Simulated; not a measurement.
# Calculated records

```json
{"subject": "Simulated STM of Au(331)", "lattice_ang": [[2.885, -0.0, 0.0], [-1.4425, 6.2877, 0.0], [0.0, 0.0, 25.4241]], "atoms": [["Au", 0.0526, 0.1053, 0.3343], ["Au", 0.7368, 0.4737, 0.3711], ["Au", 0.4211, 0.8421, 0.408], ["Au", 0.1046, 0.2101, 0.451], ["Au", 0.7954, 0.5934, 0.4864], ["Au", 0.4768, 0.9576, 0.5288], ["Au", 0.1674, 0.3404, 0.5628], ["Au", 0.8522, 0.7114, 0.609], ["Au", 0.5301, 0.068, 0.6454], ["Au", 0.2105, 0.4294, 0.6757]], "method": "plane-wave DFT, PBE, built-in PAW; Tersoff-Hamann images (and 1 further level or step)", "program": "unnamed code", "settings_of_one_run": "cutoff 420 eV, 22×10×1 k-mesh, Fermi-Dirac occupations, smearing width 0.05 eV, surface Au(331), biases (-0.05, -0.4, -1.2, 0.05, 0.4, 1.2) V, heights (3, 4.5) Å", "cost": "4 runs, 9.5 min in all on 4 threads of Arm Neoverse V1, shared host (the runs of this entry)", "notes": "The program’s warnings: xc potential rough in thin density. Windows of 0.1 eV or less hold few states of the mesh, so their images are sensitive to sampling. The in-plane cell was held at the value typed in, not relaxed. Spin-orbit coupling is left out, which matters for the bands of elements this heavy.", "results": {"work_function": "5.05 eV", "filled_states_sample_bias_minus_0p05_v_setpoint_the_mean_density_at_3_a": "corrugation 0.88 Å, highest over Au", "filled_states_sample_bias_minus_0p05_v_setpoint_the_mean_density_at_4p5_a": "corrugation 0.57 Å, highest over Au", "filled_states_sample_bias_minus_0p4_v_setpoint_the_mean_density_at_3_a": "corrugation 0.80 Å, highest over Au", "filled_states_sample_bias_minus_0p4_v_setpoint_the_mean_density_at_4p5_a": "corrugation 0.52 Å, highest over Au", "filled_states_sample_bias_minus_1p2_v_setpoint_the_mean_density_at_3_a": "corrugation 0.84 Å, highest over Au", "filled_states_sample_bias_minus_1p2_v_setpoint_the_mean_density_at_4p5_a": "corrugation 0.52 Å, highest over Au", "empty_states_sample_bias_plus_0p05_v_setpoint_the_mean_density_at_3_a": "corrugation 0.71 Å, highest over Au", "empty_states_sample_bias_plus_0p05_v_setpoint_the_mean_density_at_4p5_a": "corrugation 0.43 Å, highest over Au", "empty_states_sample_bias_plus_0p4_v_setpoint_the_mean_density_at_3_a": "corrugation 0.88 Å, highest over Au", "empty_states_sample_bias_plus_0p4_v_setpoint_the_mean_density_at_4p5_a": "corrugation 0.58 Å, highest over Au", "empty_states_sample_bias_plus_1p2_v_setpoint_the_mean_density_at_3_a": "corrugation 1.1 Å, highest over Au", "empty_states_sample_bias_plus_1p2_v_setpoint_the_mean_density_at_4p5_a": "corrugation 0.69 Å, highest over Au"}}
```

[Logs are printed without paths, hosts, clocks, repeated set-up lines and the standing remarks that a program may print on its own settings, such as how far it seeks lower states.]

[Hosts, paths, dates, database ids (printed as entryN), source tags and the programs' standing remarks are cut or masked in the printed files.]
